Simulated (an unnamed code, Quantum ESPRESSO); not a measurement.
# STM maps of graphene, 3×3 cell, one C replaced by O, part 4 of 4

Wanted: constant-height and constant-current maps of graphene, 3×3 cell, one C replaced by O.

Quantum ESPRESSO 7.5; plane-wave DFT, PBE, GBRV ultrasoft pseudopotentials; geometry and cross-check by the unnamed code with PAW datasets.

So far. Step 2 (Geometry from the unnamed code): The relaxation lowers the energy by 21 meV an atom. Step 4 (Potential by pp.x): The vacuum is flat to 0.1 meV/Å, so its level is well defined. Inside the slab the curve depends on the local part of the pseudopotentials; only the vacuum level has a meaning of its own.

## (9) Cross-check with the unnamed code

As a check, the same structure is run in the unnamed code.

Level of this step: plane-wave DFT, PBE, unnamed-code PAW (unnamed code).

input.yaml reads:

```yaml
crystal:
  lattice:
    - [7.401, 0.0, 0.0]
    - [-3.7005, 6.4094540134, 0.0]
    - [0.0, 0.0, 15.0]
  atoms:
    - { symbol: O, position: [0.2222222222, 0.1111111111, 0.5] }
    - { symbol: C, position: [0.2232734572, 0.4446786813, 0.5] }
    - { symbol: C, position: [0.2232734572, 0.7785947758, 0.5] }
    - { symbol: C, position: [0.5547385575, 0.1100598762, 0.5] }
    - { symbol: C, position: [0.5547385575, 0.4446786813, 0.5] }
    - { symbol: C, position: [0.5555555556, 0.7777777778, 0.5] }
    - { symbol: C, position: [0.888654652, 0.1100598762, 0.5] }
    - { symbol: C, position: [0.8888888889, 0.4444444444, 0.5] }
    - { symbol: C, position: [0.888654652, 0.7785947758, 0.5] }
    - { symbol: C, position: [0.1059036945, 0.2274296388, 0.5] }
    - { symbol: C, position: [0.1102452835, 0.5551226417, 0.5] }
    - { symbol: C, position: [0.1059036945, 0.8784740557, 0.5] }
    - { symbol: C, position: [0.4548592776, 0.2274296388, 0.5] }
    - { symbol: C, position: [0.4450454896, 0.5567576459, 0.5] }
    - { symbol: C, position: [0.4450454896, 0.8882878437, 0.5] }
    - { symbol: C, position: [0.7782106916, 0.2230880498, 0.5] }
    - { symbol: C, position: [0.7782106916, 0.5551226417, 0.5] }
    - { symbol: C, position: [0.7765756875, 0.8882878437, 0.5] }
kpoints:
  mp_grid: { grid: [7, 7, 1] }
hamiltonian:
  xc: pbe
scf:
  occupations: { method: fermi_dirac, width: 0.05 }
  convergence: { dr2_threshold: 1.0e-08 }
output:
  band_densities:
    - { e_range: [-1.0, 0.0] }
    - { e_range: [0.0, 1.0] }
    - { e_range: [-0.4, 0.4] }
  write_potential: true
  write_density: true
  volumetric_format: npy
```

Run with:

```bash
dft run input.yaml --threads 2 --pin off --max-ram 4096MiB --backend cpu --events-out ev --progress --plain --runs-dir out
```

Numbers of over 12 decimals in the logs are rounded to 6 here.

What it wrote:

```text
[...]
Crystal: 18 atoms, lattice volume = 711.546 Å³
Basis set: ecut = 420 eV, 13875 PW (Γ)
Bands: 55, of which v1, the nominal top of the filled ones, is band 37 counted from 1 (36 counted from 0)
Symmetry: 12 space group operations
[...]
k-points: 8 of 49 (time reversal used)
[...]
SCF iter   1: F=—  HF=-4827.951525 eV  |F-HF|=—  |Δ(HF+E_count)|=         —  Δρ=5.91e-3  dr2=2.66e-1  ethr=1.77e-3  ⟨swp⟩=14.8  Hψ=3170  notcnv=0  defer=44
[...]
SCF iter   9: F=-4827.906692 eV  HF=-4827.906692 eV  |F-HF|=3.27e-7  |Δ(HF+E_count)|=   4.43e-6  Δρ=1.18e-6  dr2=8.96e-9  ethr=1.35e-11  ⟨swp⟩=25.1  Hψ=2887  notcnv=0
SCF 1 converged in 9 iterations: F = -4827.906692 eV  dr2 = 8.96e-9
[...]
SCF converged after 9 iterations
Free energy (F): -4827.906692 eV
[...]
Internal energy: -4827.892935 eV  (E = F + TS)
E sigma→0 (E₀):  -4827.899814 eV
Entropy (-TS):   -0.013757 eV (-0.764 meV/atom)
Fermi energy:    -1.232245 eV
[...]
--- Band table (eV; the first three rows and the last of 8) ---
  k-point 0: bands = [... 33 lower, -5.3401, -3.4517, -1.8627, -1.8374, -1.8374, 0.3651, 1.0749, 1.6115, ... 14 higher]
  k-point 1: bands = [... 33 lower, -5.4436, -3.6413, -2.6315, -1.6839, -1.0850, 0.5035, 0.8548, 1.6889, ... 14 higher]
  k-point 2: bands = [... 33 lower, -4.9786, -4.0099, -3.4069, -1.4312, -0.3469, 0.3890, 0.8248, 1.3303, ... 14 higher]
  k-point 7: bands = [... 33 lower, -4.5670, -4.1501, -3.8648, -1.4297, -0.2144, -0.0286, 1.0344, 1.2745, ... 14 higher]
--- Band densities, each state counted as filled ---
  window                                       electrons  max residual (eV)  cut levels
  e_range: [-1, 0]                              2.081633             8.1e-6           0
  e_range: [0, 1]                               0.734694             2.0e-4           0
  e_range: [-0.4, 0.4]                          1.959184             7.0e-5           0
```

Elapsed: 18 s, on 2 threads of Arm Neoverse V2, shared host; peak memory 0.95 GiB; 34 s of CPU time.

Numbers from this step:

- free energy: -4827.9067 eV
- energy at zero smearing: -4827.8998 eV
- smearing term TS: 0.01376 eV
- Fermi energy: -1.232 eV
- corrugation, -1 to 0 eV, current set at 2.5 Å: 1.123 Å
- corrugation, -1 to 0 eV, current set at 3.5 Å: 1.470 Å
- decay constant κ of the states from -1 to 0 eV (the density falls as exp(−2κz)): 1.408 Å⁻¹
- apparent barrier height (κ/0.512)², -1 to 0 eV: 7.548 eV
- corrugation, 0 to 1 eV, current set at 3.5 Å: 1.488 Å
- decay constant κ of the states from 0 to 1 eV (the density falls as exp(−2κz)): 1.724 Å⁻¹
- apparent barrier height (κ/0.512)², 0 to 1 eV: 11.33 eV
- corrugation, -0.4 to 0.4 eV, current set at 2.5 Å: 1.204 Å
- corrugation, -0.4 to 0.4 eV, current set at 3.5 Å: 1.516 Å
- decay constant κ of the states from -0.4 to 0.4 eV (the density falls as exp(−2κz)): 1.407 Å⁻¹

Tip height over the top atom over a1 and a2. Window -1 to 0 eV about the Fermi level; constant current, set by the mean density at 2.5 Å.

Values in Å, 12 rows by 16 columns, each cell a mean:
```
2.46 2.71 2.80 2.71 2.43 2.24 2.46 2.66 2.68 2.57 2.49 2.59 2.68 2.66 2.45 2.21
2.68 2.81 2.78 2.54 2.19 2.41 2.66 2.71 2.60 2.34 2.44 2.67 2.72 2.60 2.27 2.27
2.70 2.72 2.55 2.17 2.12 2.48 2.60 2.51 2.22 2.05 2.42 2.60 2.54 2.28 2.07 2.42
2.49 2.45 2.31 2.21 2.29 2.43 2.50 2.49 2.46 2.46 2.46 2.43 2.33 2.22 2.27 2.42
2.27 2.37 2.41 2.37 2.34 2.46 2.62 2.71 2.69 2.55 2.40 2.36 2.40 2.40 2.31 2.21
2.29 2.41 2.39 2.24 2.21 2.48 2.65 2.67 2.55 2.27 2.22 2.37 2.42 2.33 2.08 2.02
2.26 2.36 2.32 2.13 2.08 2.33 2.42 2.33 2.17 2.13 2.28 2.33 2.23 2.03 1.84 1.98
2.39 2.55 2.60 2.51 2.32 2.22 2.27 2.41 2.53 2.58 2.49 2.30 2.16 2.14 2.12 2.16
2.65 2.78 2.80 2.71 2.54 2.50 2.64 2.78 2.79 2.69 2.49 2.34 2.38 2.39 2.34 2.41
2.71 2.80 2.78 2.66 2.56 2.66 2.78 2.80 2.70 2.44 2.29 2.37 2.43 2.36 2.27 2.45
2.56 2.64 2.61 2.51 2.53 2.62 2.62 2.46 2.21 2.05 2.20 2.35 2.32 2.15 2.02 2.27
2.32 2.52 2.63 2.63 2.55 2.36 2.24 2.29 2.38 2.43 2.41 2.41 2.44 2.42 2.30 2.18
```
Columns: a1 from 0 to 0.96; rows upwards: a2 from 0 to 0.96.

Tip height over the top atom over a1 and a2. Window -1 to 0 eV about the Fermi level; constant current, set by the mean density at 3.5 Å.

Ten even steps from '_' (2.53 Å) to '@' (4.00 Å):
```
##%%@@@@@@@@%%##**==++++********++********++++==++
##%%@@@@@@%%##**====++********++++**********++==++
##%%@@@@%%%%**====++********++++++********++====**
##%%%%%%%%##++--==********++====++********++--==**
##%%%%%%##++::--++******++==::--++******++==::==**
##%%####++--::==++****++==::::==++****++==::::++**
######**==::--==++**++++======++++**++++--::--++**
****++++==--==++++++++++++++++++++++++==----==++**
++++++========++++**************++++++========++++
==============++++************++++================
================++**********++++==============----
--========----==++********++==----==========--::::
--========::::--==++++++++==::::--========--..__::
====++++==--::--====++==--::--====++====--..____::
==++++**++++++============++++****++==--::....::--
++**########************########**++++----------==
**####%%%%%%##########%%%%%%%%##**++============++
##%%%%%%%%%%%%%%%%%%%%%%%%%%%%##**++==========++**
##%%%%@@@@@@@@@@@@@@@@@@@@%%%%##**++==========++**
##%%@@@@@@@@@@@@@@@@@@@@%%%%##**==============++**
##%%@@@@@@@@@@@@@@@@@@%%%%##++==--========----++**
##%%@@@@@@@@@@@@@@@@%%%%##++--::--======--::::==**
##%%@@@@@@@@@@@@@@%%##**==::::--====++==--::::==**
##%%@@@@@@@@@@@@%%##**==--====++++++++++====--==++
##%%@@@@@@@@@@%%##**====++++++++++++++++++++====++
```
Columns: a1 from 0 to 0.96; rows upwards: a2 from 0 to 0.96.

## (10) Ground state, with ecutwfc = 50, ecutrho = 400, mixing_mode = TF and mixing_beta = 0.7 and more

A sensitivity test on the input.

Level of this step: plane-wave DFT, PBE, GBRV ultrasoft pseudopotentials (Quantum ESPRESSO 7.5).

scf.w0.in reads:

```
&control
  prefix = 'scf.w0'
  outdir = './out'
  pseudo_dir = './pseudo'
  calculation = 'scf'
  tprnfor = .true.
/
&system
  ibrav = 0
  nat = 18
  ntyp = 2
  ecutwfc = 50
  ecutrho = 400
  occupations = 'smearing'
  smearing = 'gaussian'
  degauss = 0.01
/
&electrons
  conv_thr = 1e-07
  mixing_beta = 0.7
  electron_maxstep = 80
  mixing_mode = 'TF'
/
ATOMIC_SPECIES
  O   15.9990  o_pbe_v1.2.uspp.F.UPF
  C   12.0110  c_pbe_v1.2.uspp.F.UPF
CELL_PARAMETERS angstrom
  7.40099999999502 0.00000000000000 0.00000000000000
  -3.70049999999751 6.40945401340432 0.00000000000000
  0.00000000000000 0.00000000000000 15.00000000000000
ATOMIC_POSITIONS crystal
  O   0.222222222222 0.111111111111 0.500000000000
  C   0.223273457165 0.444678681325 0.500000000000
  C   0.223273457165 0.778594775840 0.500000000000
  C   0.554738557493 0.110059876169 0.500000000000
  C   0.554738557493 0.444678681325 0.500000000000
  C   0.555555555556 0.777777777778 0.500000000000
  C   0.888654652009 0.110059876169 0.500000000000
  C   0.888888888889 0.444444444444 0.500000000000
  C   0.888654652009 0.778594775840 0.500000000000
  C   0.105903694528 0.227429638805 0.500000000000
  C   0.110245283484 0.555122641742 0.500000000000
  C   0.105903694528 0.878474055724 0.500000000000
  C   0.454859277610 0.227429638805 0.500000000000
  C   0.445045489596 0.556757645858 0.500000000000
  C   0.445045489596 0.888287843738 0.500000000000
  C   0.778210691591 0.223088049850 0.500000000000
  C   0.778210691591 0.555122641742 0.500000000000
  C   0.776575687476 0.888287843738 0.500000000000
K_POINTS automatic
  4 4 1 0 0 0
```

Run with:

```bash
OMP_NUM_THREADS=1 mpirun -n 2 pw.x -nk 1 -in scf.w0.in > scf.w0.out
```

What it wrote:

```text
[banner, memory and clock lines left out]
Program PWSCF v.7.5 starts
[citation notice left out]

[...]
Message from routine setup:
[...]
bravais-lattice index     =            0
     lattice parameter (alat)  =      13.9859  a.u.
     unit-cell volume          =    4801.7473 (a.u.)^3
     number of atoms/cell      =           18
     number of atomic types    =            2
     number of electrons       =        74.00
     number of Kohn-Sham states=           44
     kinetic-energy cutoff     =      50.0000  Ry
     charge density cutoff     =     400.0000  Ry
     scf convergence threshold =      1.0E-07
     mixing beta               =       0.7000
     number of iterations used =            8  TF        mixing
     Exchange-correlation= SLA  PW   PBE  PBE
                           (   1   4   3   4   0   0   0)

[...]
PseudoPot. # 1 for O  read from file:
     ./pseudo/o_pbe_v1.2.uspp.F.UPF
     Pseudo is Ultrasoft + core correction, Zval =  6.0
     Generated by new atomic code, or converted to UPF format
     Using radial grid of  737 points,  5 beta functions with:
                l(1) =   0
                l(2) =   0
                l(3) =   1
                l(4) =   1
                l(5) =   2
     Q(r) pseudized with  8 coefficients,  rinner =    0.900   0.900   0.900
                                                       0.900   0.900

     PseudoPot. # 2 for C  read from file:
     ./pseudo/c_pbe_v1.2.uspp.F.UPF
     Pseudo is Ultrasoft + core correction, Zval =  4.0
     Generated by new atomic code, or converted to UPF format
     Using radial grid of  721 points,  4 beta functions with:
                l(1) =   0
                l(2) =   0
                l(3) =   1
                l(4) =   1
     Q(r) pseudized with  8 coefficients,  rinner =    1.100   1.100   1.100

     atomic species   valence    mass     pseudopotential
     O                 6.00    15.99900     O ( 1.00)
     C                 4.00    12.01100     C ( 1.00)

     12 Sym. Ops. (no inversion) found ( 8 have fractional translation)

[...]
number of k points=     4  Gaussian smearing, width (Ry)=  0.0100
[...]
Dense  grid:   648901 G-vectors     FFT dimensions: (  90,  90, 192)

     Smooth grid:   229543 G-vectors     FFT dimensions: (  72,  72, 128)

     Initial potential from superposition of free atoms

     starting charge      73.9993, renormalised to      74.0000

     negative rho (up, down):  2.457E-04 0.000E+00
     Starting wfcs are   72 randomized atomic wfcs

     Self-consistent Calculation

     iteration #  1     ecut=    50.00 Ry     beta= 0.70
     Davidson diagonalization with overlap
     ethr =  1.00E-02,  avg # of iterations =  2.0

     negative rho (up, down):  4.108E-04 0.000E+00

     total energy              =    -227.29191160 Ry
     estimated scf accuracy    <       1.97406112 Ry

     iteration #  2     ecut=    50.00 Ry     beta= 0.70
[...]
negative rho (up, down):  2.408E-04 0.000E+00

[...]
total energy              =    -227.25725238 Ry
     estimated scf accuracy    <       0.34449997 Ry

     iteration #  3     ecut=    50.00 Ry     beta= 0.70
[...]
negative rho (up, down):  6.506E-05 0.000E+00

[...]
total energy              =    -227.28099737 Ry
     estimated scf accuracy    <       0.05805043 Ry

     iteration #  4     ecut=    50.00 Ry     beta= 0.70
[...]
negative rho (up, down):  9.116E-07 0.000E+00

[...]
total energy              =    -227.27552237 Ry
     estimated scf accuracy    <       0.03247871 Ry

     iteration #  5     ecut=    50.00 Ry     beta= 0.70
[...]
total energy              =    -227.27298185 Ry
     estimated scf accuracy    <       0.01593606 Ry

     iteration #  6     ecut=    50.00 Ry     beta= 0.70
[...]
negative rho (up, down):  1.832E-03 0.000E+00

[...]
total energy              =    -227.27266914 Ry
     estimated scf accuracy    <       0.00927288 Ry

[...]
iteration # 14     ecut=    50.00 Ry     beta= 0.70
[...]
negative rho (up, down):  3.382E-03 0.000E+00

[...]
total energy              =    -227.27332582 Ry
     estimated scf accuracy    <       0.00000872 Ry

     iteration # 15     ecut=    50.00 Ry     beta= 0.70
[...]
negative rho (up, down):  2.020E-03 0.000E+00

[...]
total energy              =    -227.27333737 Ry
     estimated scf accuracy    <       0.00000062 Ry

     iteration # 16     ecut=    50.00 Ry     beta= 0.70
[...]
negative rho (up, down):  1.754E-03 0.000E+00

[...]
total energy              =    -227.27334332 Ry
     estimated scf accuracy    <       0.00000015 Ry

     iteration # 17     ecut=    50.00 Ry     beta= 0.70
[...]
negative rho (up, down):  1.728E-03 0.000E+00

[...]
End of self-consistent calculation

          k = 0.0000 0.0000 0.0000 ( 28731 PWs)   bands (ev):

   -26.7036 -20.8526 -19.3320 -19.3320 -18.7308 -18.7308 -18.6097 -16.0083
   -15.0545 -15.0545 -14.6921 -13.3356 -13.3356 -12.3253 -12.0580 -12.0580
   -11.6400 -11.6400 -11.5615 -10.3215  -8.7861  -8.7861  -8.3305  -8.1932
    -7.7010  -7.7010  -7.5091  -6.7374  -6.7374  -6.3122  -6.3122  -6.2413
    -5.3368  -5.3368  -3.4600  -1.8572  -1.8418  -1.8418   0.3745   1.0679
     1.5621   2.3403   2.6806   3.0919

          k = 0.0000 0.2887 0.0000 ( 28645 PWs)   bands (ev):

   -26.7026 -20.8213 -19.7343 -19.5748 -18.8127 -18.1937 -17.5395 -16.7499
   -15.9339 -14.5944 -14.5839 -14.1081 -13.0457 -12.9354 -12.4427 -12.0326
   -10.8574 -10.8134 -10.2424  -9.9247  -9.1790  -9.0147  -8.5483  -8.4678
    -8.0580  -7.9731  -7.3690  -7.2308  -7.0850  -6.2315  -5.9622  -5.6465
    -5.6353  -5.1295  -3.9246  -3.2136  -1.4938  -0.5291   0.5004   0.7473
     1.5015   1.7965   1.9463   2.5587

[...]
the Fermi energy is    -1.2876 ev

!    total energy              =    -227.27334404 Ry
     estimated scf accuracy    <       0.00000003 Ry
     smearing contrib. (-TS)   =      -0.00159701 Ry
     internal energy E=F+TS    =    -227.27174703 Ry

     The total energy is F=E-TS. E is the sum of the following terms:
     one-electron contribution =   -1506.86255466 Ry
     hartree contribution      =     766.14853022 Ry
     xc contribution           =     -68.96525016 Ry
     ewald contribution        =     582.40752757 Ry

     convergence has been achieved in  17 iterations

     negative rho (up, down):  1.728E-03 0.000E+00

     Forces acting on atoms (cartesian axes, Ry/au):

     atom    1 type  1   force =     0.00000000    0.00000000    0.00000000
     atom    2 type  2   force =     0.00002047    0.00062184    0.00000000
     atom    3 type  2   force =     0.00054876   -0.00029320    0.00000000
     atom    4 type  2   force =     0.00052830   -0.00032864   -0.00000000
     atom    5 type  2   force =    -0.00002047    0.00062184    0.00000000
     atom    6 type  2   force =     0.00000000    0.00000000    0.00000000
     atom    7 type  2   force =    -0.00052830   -0.00032864   -0.00000000
     atom    8 type  2   force =     0.00000000    0.00000000    0.00000000
     atom    9 type  2   force =    -0.00054876   -0.00029320    0.00000000
     atom   10 type  2   force =    -0.00100373    0.00057950    0.00000000
     atom   11 type  2   force =     0.00027377    0.00015806    0.00000000
     atom   12 type  2   force =     0.00000000   -0.00115900   -0.00000000
     atom   13 type  2   force =     0.00100373    0.00057950    0.00000000
     atom   14 type  2   force =    -0.00000000   -0.00001151    0.00000000
     atom   15 type  2   force =    -0.00000997    0.00000575   -0.00000000
     atom   16 type  2   force =     0.00000000   -0.00031612    0.00000000
     atom   17 type  2   force =    -0.00027377    0.00015806    0.00000000
     atom   18 type  2   force =     0.00000997    0.00000575    0.00000000

     Total force =     0.002579     Total SCF correction =     0.000029

[...]
```

Hardware: 2 MPI ranks.

Beside the run it was changed from:

| quantity | this run | unchanged run | difference |
| --- | --- | --- | --- |
| free energy (eV) | -3092.211 | -3092.122 | -0.089 |
| SCF iterations | 17 | 16 |  |

The free energy moves by -5 meV an atom.

## (11) What came out

```yaml
corrugation_minus_1_to_0_ev_current_set_at_2p5_a: 1.15 Å
corrugation_minus_0p4_to_0p4_ev_current_set_at_2p5_a: 1.28 Å
work_function: 3.84 eV
```

The largest range of heights, 1.28 Å, belongs to the window -0.4 to 0.4 eV. For filled states (-1 to 0 eV) the brightest point lies 0.2 Å, in the plane, from a top C atom, and the map's contrast (largest over least) is 43. For empty states (0 to 1 eV) the brightest point lies 0.0 Å, in the plane, from a top C atom, and the map's contrast (largest over least) is 113. A free electron at the Fermi level would decay with κ = 0.512 √3.84 = 1.00 1/Å; the first window decays with 1.53 1/Å, as deeper states and momentum along the surface both add to κ. Corrugations from the two codes differ by at most 0.08 Å. The images are Tersoff-Hamann maps for an s-wave tip at heights below those of a real microscope, with no tip-induced band bending.

[Logs are printed without paths, hosts, clocks, repeated set-up lines and the standing remarks that a program may print on its own settings, such as how far it seeks lower states.]

[Hosts, paths, dates, database ids (printed as entryN), source tags and the programs' standing remarks are cut or masked in the printed files.]

[Maps of the electrostatic potential energy from the unnamed code leave out the sawtooth potential of an applied field or a dipole correction, so their vacuum need not be flat; planar profiles and work functions include it.]
